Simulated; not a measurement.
# I(V) of Mo(100) / 4 layers NaF / Mo(100), part 2 of 2

Wanted: I(V), the biased transmission and the potential profile of Mo(100) / 4 layers NaF / Mo(100).

unnamed code; plane-wave DFT, PBE+D3(BJ), PAW files; relaxation of a short slab with its lowest layers held; PAW set soft_1 (the session's first sound run).

So far. Step 2 (Relaxation of a short slab): One spacing between layers goes from 2.90 Å at the start to 2.31 Å. The largest force component on a free atom ends at 0.0046 eV/Å, under the tolerance of 0.03, after 15 steps.

## 3. The bias sweep

Bulk layers are now laid under and over the relaxed middle, so that the leads repeat exactly. The density is solved on a 6×6 mesh with one point along the slab's normal, since vacuum closes the cell; the transmission takes a finer 16×16 mesh, because tunnelling weighs small parts of the zone. The current is taken at 300 K, and the energy step of 0.036 eV resolves that Fermi function; the density is filled with the wider smearing of 0.1 eV, which the coarser mesh needs. The outer part of each lead acts as a reservoir.

This step: plane-wave DFT, PBE, PAW files; density and current solved under bias between two reservoirs (Landauer), middle relaxed in a short slab, bulk layers laid on; PAW set soft_1.

System of this step: Mo(100) / 4 layers NaF / Mo(100). The cell holds 37 atoms: 29 Mo, 4 F and 4 Na. Its edges and angles: a = 3.147 Å, b = 3.147 Å, c = 67.842 Å, α = 90.0°, β = 90.0°, γ = 90.0°. It derives from NaF and Mo. Regions: left lead, 15 atoms (15 Mo); barrier, 8 atoms (4 F and 4 Na); right lead, 14 atoms (14 Mo). Vacuum lies along c.

input.yaml

```yaml
crystal:
  lattice:
    - [3.147, 0.0, 0.0]
    - [0.0, 3.147, 0.0]
    - [0.0, 0.0, 67.8415130928]
  atoms:
    - { symbol: Mo, position: [0.0, 0.0, 0.1031816609] }
    - { symbol: Mo, position: [0.5, 0.5, 0.1263754243] }
    - { symbol: Mo, position: [0.0, 0.0, 0.1495691876] }
    - { symbol: Mo, position: [0.5, 0.5, 0.172762951] }
    - { symbol: Mo, position: [0.0, 0.0, 0.1959567143] }
    - { symbol: Mo, position: [0.5, 0.5, 0.2191504777] }
    - { symbol: Mo, position: [0.0, 0.0, 0.242344241] }
    - { symbol: Mo, position: [0.5, 0.5, 0.2655380044] }
    - { symbol: Mo, position: [0.0, 0.0, 0.2887317677] }
    - { symbol: Mo, position: [0.5, 0.5, 0.3119255311] }
    - { symbol: Mo, position: [0.0, 0.0, 0.3351192944] }
    - { symbol: Mo, position: [0.5, 0.5, 0.3583130578] }
    - { symbol: Mo, position: [0.0, 0.0, 0.3815068211] }
    - { symbol: Mo, position: [0.5, 0.5, 0.4054246145] }
    - { symbol: Mo, position: [0.0, 0.0, 0.4257592022] }
    - { symbol: F, position: [0.0, 0.0, 0.460692293] }
    - { symbol: Na, position: [0.5, 0.5, 0.4597673064] }
    - { symbol: F, position: [0.5, 0.5, 0.4948099455] }
    - { symbol: Na, position: [0.0, 0.0, 0.4950060091] }
    - { symbol: F, position: [0.0, 0.0, 0.5295958429] }
    - { symbol: Na, position: [0.5, 0.5, 0.5294346431] }
    - { symbol: F, position: [0.5, 0.5, 0.5637160717] }
    - { symbol: Na, position: [0.0, 0.0, 0.5646483045] }
    - { symbol: Mo, position: [0.5, 0.5, 0.5986300958] }
    - { symbol: Mo, position: [0.0, 0.0, 0.6184931789] }
    - { symbol: Mo, position: [0.5, 0.5, 0.6416869422] }
    - { symbol: Mo, position: [0.0, 0.0, 0.6648807056] }
    - { symbol: Mo, position: [0.5, 0.5, 0.6880744689] }
    - { symbol: Mo, position: [0.0, 0.0, 0.7112682323] }
    - { symbol: Mo, position: [0.5, 0.5, 0.7344619956] }
    - { symbol: Mo, position: [0.0, 0.0, 0.757655759] }
    - { symbol: Mo, position: [0.5, 0.5, 0.7808495223] }
    - { symbol: Mo, position: [0.0, 0.0, 0.8040432857] }
    - { symbol: Mo, position: [0.5, 0.5, 0.827237049] }
    - { symbol: Mo, position: [0.0, 0.0, 0.8504308124] }
    - { symbol: Mo, position: [0.5, 0.5, 0.8736245757] }
    - { symbol: Mo, position: [0.0, 0.0, 0.8968183391] }
kpoints:
  mp_grid: { grid: [6, 6, 1] }
hamiltonian:
  xc: pbe
  pseudopotentials: { kind: paw, paw: { folder: soft_1 } }
scf:
  occupations: { method: fermi_dirac, width: 0.1 }
  max_iter: 80
output:
  current_voltage:
    leads: [[5, 7], [30, 32]]
    bias: [0.25, 0.5, 1.0]
    kmesh: [16, 16]
    de: 0.036
    electrode_ends: [14, 23]
  write_potential: true
  write_density: true
  volumetric_format: npy
  elf: true
```

On the command line:

```bash
dft run input.yaml --threads 4 --pin off --max-ram 15360MiB --backend cpu --events-out ev --progress --plain --runs-dir out
```

Numbers of over 12 decimals in the logs are rounded to 6 here.

The log of the run:

```text
[...]
Crystal: 37 atoms, lattice volume = 671.876 Å³
Basis set: ecut = 420 eV, 13243 PW (Γ)
Bands: 282, of which v1, the nominal top of the filled ones, is band 235 counted from 1 (234 counted from 0)
Symmetry: 8 space group operations
[...]
k-points: 10 of 36
[...]
SCF iter   1: F=—  HF=-152931.992914 eV  |F-HF|=—  |Δ(HF+E_count)|=         —  Δρ=9.97e-2  dr2=6.57e2  ethr=3.10e-3  ⟨swp⟩=6.9  Hψ=10592  notcnv=0
[...]
SCF iter  13: F=-152907.474812 eV  HF=-152907.474812 eV  |F-HF|=4.72e-8  |Δ(HF+E_count)|=   2.94e-8  Δρ=2.40e-6  dr2=7.49e-8  ethr=2.13e-11  ⟨swp⟩=5.4  Hψ=10258  notcnv=0
SCF 1 converged in 13 iterations: F = -152907.474812 eV  dr2 = 7.49e-8
[...]
bias +0 V, iteration  1: dr2 5.51e-2 eV, mean Fermi level 14.4567 eV
bias +0 V, iteration  2: dr2 4.44e-3 eV, mean Fermi level 14.4593 eV
bias +0 V, iteration  3: dr2 1.19e-3 eV, mean Fermi level 14.4576 eV
bias +0 V, iteration  4: dr2 1.23e-4 eV, mean Fermi level 14.4584 eV
bias +0 V, iteration  5: dr2 1.90e-5 eV, mean Fermi level 14.4589 eV
bias +0 V, iteration  6: dr2 1.69e-6 eV, mean Fermi level 14.4591 eV
bias +0 V, iteration  7: dr2 1.54e-7 eV, mean Fermi level 14.4592 eV
bias +0 V, iteration  8: dr2 2.60e-8 eV, mean Fermi level 14.4592 eV
bias +0.25 V, iteration  1: dr2 1.58e2 eV, mean Fermi level 14.4530 eV
bias +0.25 V, iteration  2: dr2 3.11e1 eV, mean Fermi level 14.4563 eV
bias +0.25 V, iteration  3: dr2 1.84e-1 eV, mean Fermi level 14.4560 eV
bias +0.25 V, iteration  4: dr2 2.02e-3 eV, mean Fermi level 14.4560 eV
bias +0.25 V, iteration  5: dr2 2.85e-4 eV, mean Fermi level 14.4560 eV
bias +0.25 V, iteration  6: dr2 1.08e-5 eV, mean Fermi level 14.4560 eV
bias +0.25 V, iteration  7: dr2 8.11e-6 eV, mean Fermi level 14.4560 eV
bias +0.25 V, iteration  8: dr2 1.00e-6 eV, mean Fermi level 14.4560 eV
bias +0.25 V, iteration  9: dr2 6.73e-8 eV, mean Fermi level 14.4560 eV
bias +0.5 V, iteration  1: dr2 1.54e-5 eV, mean Fermi level 14.4528 eV
bias +0.5 V, iteration  2: dr2 7.26e-6 eV, mean Fermi level 14.4528 eV
bias +0.5 V, iteration  3: dr2 9.88e-7 eV, mean Fermi level 14.4528 eV
bias +0.5 V, iteration  4: dr2 1.69e-7 eV, mean Fermi level 14.4528 eV
bias +0.5 V, iteration  5: dr2 5.05e-8 eV, mean Fermi level 14.4528 eV
bias +1 V, iteration  1: dr2 6.50e-5 eV, mean Fermi level 14.4464 eV
bias +1 V, iteration  2: dr2 8.25e-5 eV, mean Fermi level 14.4461 eV
bias +1 V, iteration  3: dr2 6.21e-6 eV, mean Fermi level 14.4461 eV
bias +1 V, iteration  4: dr2 3.45e-6 eV, mean Fermi level 14.4461 eV
bias +1 V, iteration  5: dr2 1.25e-6 eV, mean Fermi level 14.4461 eV
bias +1 V, iteration  6: dr2 1.53e-7 eV, mean Fermi level 14.4461 eV
bias +1 V, iteration  7: dr2 1.20e-8 eV, mean Fermi level 14.4461 eV
transmission: 293 of 2925 steps passed
transmission: 585 of 2925 steps passed
[...]
transmission: 2970 of 2970 steps passed
[...]
SCF converged after 13 iterations
Free energy (F): -152907.474812 eV
[...]
Internal energy: -152906.695808 eV  (E = F + TS)
E sigma→0 (E₀):  -152907.085310 eV
Entropy (-TS):   -0.779004 eV (-21.054 meV/atom)
Fermi energy:    14.458325 eV
[...]
--- Band table (eV; the first three rows and the last of 10) ---
  k-point 0: bands = [... 231 lower, 13.9147, 13.9147, 14.0356, 14.0816, 14.0816, 14.1081, 14.1683, 14.2839, ... 43 higher]
  k-point 1: bands = [... 231 lower, 14.0666, 14.2727, 14.3376, 14.5004, 14.5368, 14.5420, 14.6075, 14.6405, ... 43 higher]
  k-point 2: bands = [... 231 lower, 14.0754, 14.1255, 14.2260, 14.2788, 14.3175, 14.3369, 14.4917, 14.6643, ... 43 higher]
  k-point 9: bands = [... 231 lower, 16.0051, 16.0084, 16.0736, 16.1572, 16.1819, 16.1908, 16.2090, 16.2227, ... 43 higher]
--- Current–voltage curve ---
  leads      : [5, 7] from 7.00 to 25.88 and [30, 32] from 41.96 to 60.84 Å, reservoirs outside 19.02 and 48.83
  electrodes : end at 28.88 and 40.61 Å
  density    : 405 bands, filled at a thermal energy of 1.000e-1 eV; current at 300 K
  bias (V)   current (A)   every other point   every other energy   edges, levels   drop (V)   electrons moved   misfit (meV)   iterations
        +0      0.0000e0            0.0000e0             0.0000e0        0.0000e0     +0.000            0.00e0           75.1   8
     +0.25    5.5148e-10          7.4109e-10           5.5180e-10      1.3875e-10     +0.248           2.04e-3           73.5   9
      +0.5     1.0236e-9           1.0165e-9            1.0133e-9      3.9575e-11     +0.496           4.08e-3           72.0   5
        +1     5.0359e-9           3.1095e-9            4.9819e-9      1.2910e-10     +0.993           8.15e-3           69.3   7
  At 0 V the conductance is 3.0318e-9 S, 3.0614e10 S/m².
```

The job ended after 21 min (4 threads of Intel Xeon 6975P-C (Granite Rapids), shared host; peak memory 6.6 GiB).

In the SCF lines HF is the Harris–Foulkes energy and dr2 the Hartree energy of the density residual, in eV; the loop may stop once dr2 is under the threshold and the program's other checks hold. Hψ counts applications of the Hamiltonian.

Numbers from this step:

```yaml
free_energy: -152907.4748 eV
energy_at_zero_smearing: -152907.0853 eV
fermi_energy: 14.46 eV
conductance_at_0_v: 3.06e10 S/m²
conductance_at_0_v_per_cell: 3.91e-5 G₀
current_at_0p25_v: 5.51e-10 A
voltage_drop_at_0p25_v: 0.2482 V
current_at_0p5_v: 1.02e-9 A
voltage_drop_at_0p5_v: 0.4965 V
current_at_1_v: 5.04e-9 A
voltage_drop_at_1_v: 0.9934 V
cell_area: 9.904 Å²
i_v_at_the_lowest_positive_bias_per_cell: 2.85e-5 G₀
```

Cell area 9.904 Å². Table of current through one cell, I by bias:

```
bias (V)  current through one cell, I (nA)
   0.000                                 0
   0.250                             0.551
   0.500                              1.02
   1.000                              5.04
```

Curves for up to five of the biases; the window between the two Fermi levels is ±V/2. The transmission per spin, zone mean by energy, zero at the mean Fermi level; read off at these points:

| energy (eV) | 0 V | 0.25 V | 0.5 V | 1 V |
| --- | --- | --- | --- | --- |
| -0.792 | - | - | - | 5.6e-7 |
| -0.720 | - | - | - | 6.5e-7 |
| -0.648 | - | - | - | 9.1e-7 |
| -0.612 | - | - | - | 1.0e-6 |
| -0.540 | - | - | 1.2e-7 | 9.7e-7 |
| -0.468 | - | - | 2.7e-7 | 9.3e-7 |
| -0.396 | - | 4.0e-7 | 2.8e-7 | 8.0e-7 |
| -0.360 | - | 5.0e-7 | 3.7e-7 | 5.6e-7 |
| -0.288 | 2.1e-6 | 2.7e-5 | 7.9e-7 | 5.0e-7 |
| -0.216 | 3.9e-6 | 4.3e-6 | 2.2e-6 | 8.6e-7 |
| -0.144 | 1.6e-5 | 6.9e-6 | 9.2e-6 | 8.1e-7 |
| -0.108 | 3.0e-5 | 8.6e-6 | 7.7e-6 | 9.3e-7 |
| -0.036 | 3.5e-5 | 2.3e-5 | 9.3e-6 | 2.7e-6 |
| 0.000 | 3.9e-5 | 3.0e-5 | 1.2e-5 | 3.2e-6 |
| 0.036 | 4.4e-5 | 2.8e-5 | 1.5e-5 | 2.4e-5 |
| 0.108 | 6.5e-5 | 4.8e-5 | 3.9e-5 | 2.4e-5 |
| 0.144 | 3.3e-5 | 5.5e-5 | 5.4e-5 | 2.1e-5 |
| 0.216 | 6.9e-5 | 7.5e-5 | 7.4e-5 | 3.5e-5 |
| 0.288 | 9.4e-5 | 7.5e-5 | 1.0e-4 | 6.1e-5 |
| 0.360 | - | 1.3e-4 | 1.7e-4 | 1.5e-4 |
| 0.396 | - | 1.6e-4 | 1.2e-4 | 2.4e-4 |
| 0.468 | - | - | 2.5e-4 | 3.8e-4 |
| 0.540 | - | - | 4.0e-4 | 7.3e-4 |
| 0.612 | - | - | - | 0.00183 |
| 0.648 | - | - | - | 0.00185 |
| 0.720 | - | - | - | 0.00245 |
| 0.792 | - | - | - | 0.00210 |

Table of open channels of the leads at 0 V, zone mean by energy, zero at the Fermi level:

| energy (eV) | channels left | channels right |
| --- | --- | --- |
| -0.288 | 1.57 | 1.57 |
| -0.252 | 1.57 | 1.57 |
| -0.216 | 1.57 | 1.57 |
| -0.180 | 1.60 | 1.60 |
| -0.144 | 1.70 | 1.63 |
| -0.108 | 1.63 | 1.66 |
| -0.072 | 1.66 | 1.66 |
| -0.036 | 1.65 | 1.65 |
| 0.000 | 1.65 | 1.65 |
| 0.036 | 1.70 | 1.66 |
| 0.072 | 1.70 | 1.71 |
| 0.108 | 1.70 | 1.70 |
| 0.144 | 1.54 | 1.54 |
| 0.180 | 1.66 | 1.66 |
| 0.216 | 1.82 | 1.82 |
| 0.252 | 1.90 | 1.90 |
| 0.288 | 2.02 | 2.02 |

Table of Hartree potential energy less that at 0 V, planar mean by z:

```csv
z (Å),0.25 V (eV),0.5 V (eV),1 V (eV)
2,0.0483,0.0970,0.195
4,0.0987,0.198,0.397
6,0.124,0.249,0.497
8,0.122,0.244,0.487
10,0.122,0.244,0.487
12,0.122,0.244,0.487
14,0.122,0.244,0.487
16,0.122,0.243,0.486
18,0.122,0.243,0.486
20,0.122,0.244,0.487
22,0.122,0.244,0.487
24,0.122,0.244,0.487
26,0.122,0.244,0.487
28,0.122,0.244,0.487
30,0.117,0.235,0.469
32,0.0754,0.151,0.303
34,0.0203,0.0408,0.0828
36,-0.0372,-0.0742,-0.147
38,-0.0942,-0.188,-0.376
40,-0.130,-0.259,-0.519
42,-0.128,-0.256,-0.512
44,-0.128,-0.257,-0.513
46,-0.128,-0.256,-0.512
48,-0.127,-0.253,-0.507
50,-0.125,-0.250,-0.502
52,-0.127,-0.253,-0.506
54,-0.128,-0.255,-0.511
56,-0.128,-0.256,-0.512
58,-0.129,-0.257,-0.514
60,-0.128,-0.256,-0.513
62,-0.131,-0.262,-0.525
64,-0.102,-0.204,-0.410
66,-0.0515,-0.103,-0.206
```

ELF in the ca plane at fractional y = 0.000, with atoms of Mo and F and Na within 0.2 Å of it. It is the smooth field of the valence electrons, not physical close to the nuclei.

Ten even steps from '0' (0.01) to '9' (0.80), each cell a mean:
```
84242487873433787841798993066661299899316656
53454357643553467621389972025520179997102552
24555422224554322221124420000000024542000000
55545554455445544442000000000000000000000000
35545532244455432331001100000000001110000000
33555333333554344321258741001100047874100110
73353378862443688831599983047750289998204765
84232485773333775841796893164461299699316446
```
Columns run along c (16.0 Å, from fractional 0.34 to 0.58 of the cell), rows up along a (3.1 Å). Atoms in or near the plane, at fractional coordinates: Mo at (0.38, 0.00), Mo at (0.43, 0.00), F at (0.46, 0.00), Na at (0.50, 0.00), F at (0.53, 0.00), Na at (0.56, 0.00).

Electrostatic potential energy in the ca plane at fractional y = 0.000, with atoms of Mo and F and Na within 0.2 Å of it. With pseudopotentials it is smooth inside the atoms' cores, unlike the true potential.

Values in eV, 5 rows by 16 columns, each cell a mean:
```
-35 -23  13 -27 -32  12 -26 -32   9 -15  13 -25   0   2  -6  10
  5   8  15   7   6  15   7   6  15  15  15  12  14  15  15  14
 14  15  15  15  14  15  14  14  16  15  15  15  15  15  15  15
 -6   0  15  -2  -4  14  -1  -5  14  11  15   6  12  14  12  14
-44 -30  13 -34 -40  11 -34 -40   5 -25  11 -38  -7  -4 -14   8
```
Columns run along c (16.0 Å, from fractional 0.32 to 0.56 of the cell; values clipped at the 3rd and 97th percentile), rows up along a (3.1 Å). Atoms in or near the plane, at fractional coordinates: Mo at (0.34, 0.00), Mo at (0.38, 0.00), Mo at (0.43, 0.00), F at (0.46, 0.00), Na at (0.50, 0.00), F at (0.53, 0.00).

Valence density in the ca plane at fractional y = 0.000, with atoms of Mo and F and Na within 0.2 Å of it. It is the smooth field of the valence electrons, not physical close to the nuclei.

Ten steps, logarithmic in the rise over the least value, from '0' (0 e/Å³) to '9' (18 e/Å³), each cell a mean:
```
64212467763223677641368741158851137873115895
42212245542122455421134320013310013432001331
22111222221112222210011100000000001110000000
11111111111111111100000000000000000000000000
11111112111111221110000000000000000000000000
32111234322122344310122210001100012221000110
53212367652223567531256531036640025652003673
74212477763223677742379841169961147974116996
```
Columns run along c (16.0 Å, from fractional 0.34 to 0.58 of the cell), rows up along a (3.1 Å). Atoms in or near the plane, at fractional coordinates: Mo at (0.38, 0.00), Mo at (0.43, 0.00), F at (0.46, 0.00), Na at (0.50, 0.00), F at (0.53, 0.00), Na at (0.56, 0.00).

The biased cycles converged, and the potential of a lead differs from one period to the next by at most 75 meV, more than the few hundredths of an eV wanted.

By hand: at 1 V the transmission averages 5.4e-5 per spin between −V/2 and V/2, so I ≈ G0 T V = 7.748×10⁻⁵ S × 5.4e-5 × 1 V = 4.2e-9 A, against 5.0e-9 A from the program's sum. The plain mean is rough: it gives the window sharp edges and knows nothing of levels between the steps.

## 4. Differences of the sweep

This step: plane-wave DFT, PBE, PAW files; density and current solved under bias between two reservoirs (Landauer), differences of the sweep; PAW set soft_1.

dI/dV by differences against bias:

| bias (V) | dI/dV by differences (G0 a cell) |
| --- | --- |
| 0.125 | 2.8e-5 |
| 0.375 | 2.4e-5 |
| 0.750 | 1.0e-4 |

## 5. What came out

```
conductance at 0 V        : 3.1e10 S/m²
current density at 0.25 V : 5.57e9 A/m²
current density at 0.5 V  : 1.03e10 A/m²
current density at 1 V    : 5.08e10 A/m²
voltage drop at 1 V       : 0.993 V
```

What this shows: The junction passes 5.1e10 A/m² at 1 V and has a conductance of 3.1e10 S/m² at 0 V. With 3.9e-5 G0 per surface cell the junction is in the tunnelling regime. 99.3 % of the bias falls between the cuts in the two leads at 1 V, the rest at the reservoirs. I/V changes by a factor of 2.3 from 0.25 to 1 V: the curve is superlinear. The conductance at 0 V is 1.4 times I/V at 0.25 V: the 0 V transmission averaged over ±0.125 eV is 4.1e-5; the step from there to 2.8e-5 is the change of the transmission under bias. Inside the window of the last bias the transmission varies by a factor of 818, so the current hangs on where the levels lie against the Fermi energies. The leads' potential fails to repeat by up to 75 meV, more than the few hundredths of an eV wanted. The program's estimate of what unresolved edges and levels may hide is 0.25 times the current at worst; it passes a fifth at 0.25 V, so those currents, and ratios taken from them, are uncertain by as much. On every other k-point the current differs by up to 38 % (at 1 V), so the mesh isn't converged. A semilocal functional makes the barrier's gap too small, which is expected to leave the current too high. The NaF is strained by -4.0 % in plane.

[Logs are printed without paths, hosts, clocks, repeated set-up lines and the standing remarks that a program may print on its own settings, such as how far it seeks lower states.]

[Hosts, paths, dates, database ids (printed as entryN), source tags and the programs' standing remarks are cut or masked in the printed files.]
